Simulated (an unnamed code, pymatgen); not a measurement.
**What cell gives these lines?**

Radiation: Cu Kα (mean) X-rays, λ = 1.54184 Å. One phase. Its formula is CrCoO2. Its calculated density is 5.73 g/cm³.

Calculated pattern (pymatgen): kinematic powder X-ray diffraction, neutral independent atoms without anomalous dispersion, Lorentz-polarisation factor of an unpolarised beam without monochromator, no thermal factor. In this Laue class inequivalent planes fall at the same angle; a line is named by one strong member, which may differ between radiations. Listed are lines of intensity 1 or more between 10° and 90°.

```tsv
2θ (°)	I
15.500	1.4
31.293	32.3
36.256	8.5
37.415	100.0
41.775	36.0
44.814	1.7
47.726	1.6
56.509	31.8
64.452	23.6
65.285	4.5
66.026	21.0
73.394	14.9
76.966	9.7
79.803	5.1
88.946	3.7
```

**Task.** Index the lines, give the cell and say what the absences tell of the space group.

A cell with hexagonal axes accounts for every line: 1/d² = 4(h² + hk + k²)/(3a²) + l²/c². Least squares over the listed lines gives 4/(3a²) = 0.159492 and 1/c² = 0.003400 Å⁻².

| 2θ (°) | 1/d² obs | hkl | 1/d² calc |
| --- | --- | --- | --- |
| 15.500 | 0.03060 | 003 | 0.03060 |
| 31.293 | 0.12239 | 006 | 0.12239 |
| 36.256 | 0.16289 | 101 | 0.16289 |
| 37.415 | 0.17309 | 012 | 0.17309 |
| 41.775 | 0.21389 | 104 | 0.21389 |
| 44.814 | 0.24448 | 015 | 0.24448 |
| 47.726 | 0.27538 | 009 | 0.27537 |
| 56.509 | 0.37707 | 018 | 0.37707 |
| 64.452 | 0.47848 | 110 | 0.47848 |
| 65.285 | 0.48955 | 0 0 12 | 0.48955 |
| 66.026 | 0.49946 | 1 0 10 | 0.49946 |
| 73.394 | 0.60087 | 116 | 0.60086 |
| 76.966 | 0.65156 | 202 | 0.65157 |
| 79.803 | 0.69236 | 024 | 0.69236 |
| 88.946 | 0.82583 | 0 1 14 | 0.82583 |

Cell: a = 2.8913 Å, c = 17.1507 Å; volume 124.2 Å³.

All indices obey -h+k+l=3n, so the lattice is rhombohedrally centred (R). The space group sets no further condition on zones or rows. Absences alone leave R3, R-3, R32, R3m and R-3m; intensities must choose among them.

Z = ρV/(1.6605 M) = 5.73 × 124.2/(1.6605 × 142.93) = 3.00, so Z = 3.

The structure behind the pattern is CrCoO2 in R-3m (no. 166):

```csv
site,atom,x,y,z
3a,Co,0,0,0
3b,Cr,2/3,1/3,5/6
6c,O,0,0,0.8932
```

A made-up structure: cell and coordinates come from a PBEsol relaxation of a made-up starting structure.

Run times and hardware (CrCoO2), all on 4 threads of Intel Xeon Platinum 8488C (Sapphire Rapids), shared host:

| program | run | level | atoms | k-mesh | cutoff | wall time |
| --- | --- | --- | --- | --- | --- | --- |
| pymatgen | X-ray powder pattern | – | – | – | – | 1.9 s |
| unnamed code | cell relaxation | PBEsol, spin-polarised | 4 | 11×11×11 | 420 eV | 51 s |

[Logs are printed without paths, hosts, clocks, repeated set-up lines and the standing remarks that a program may print on its own settings, such as how far it seeks lower states.]

[A formula made up here can match a known compound.]
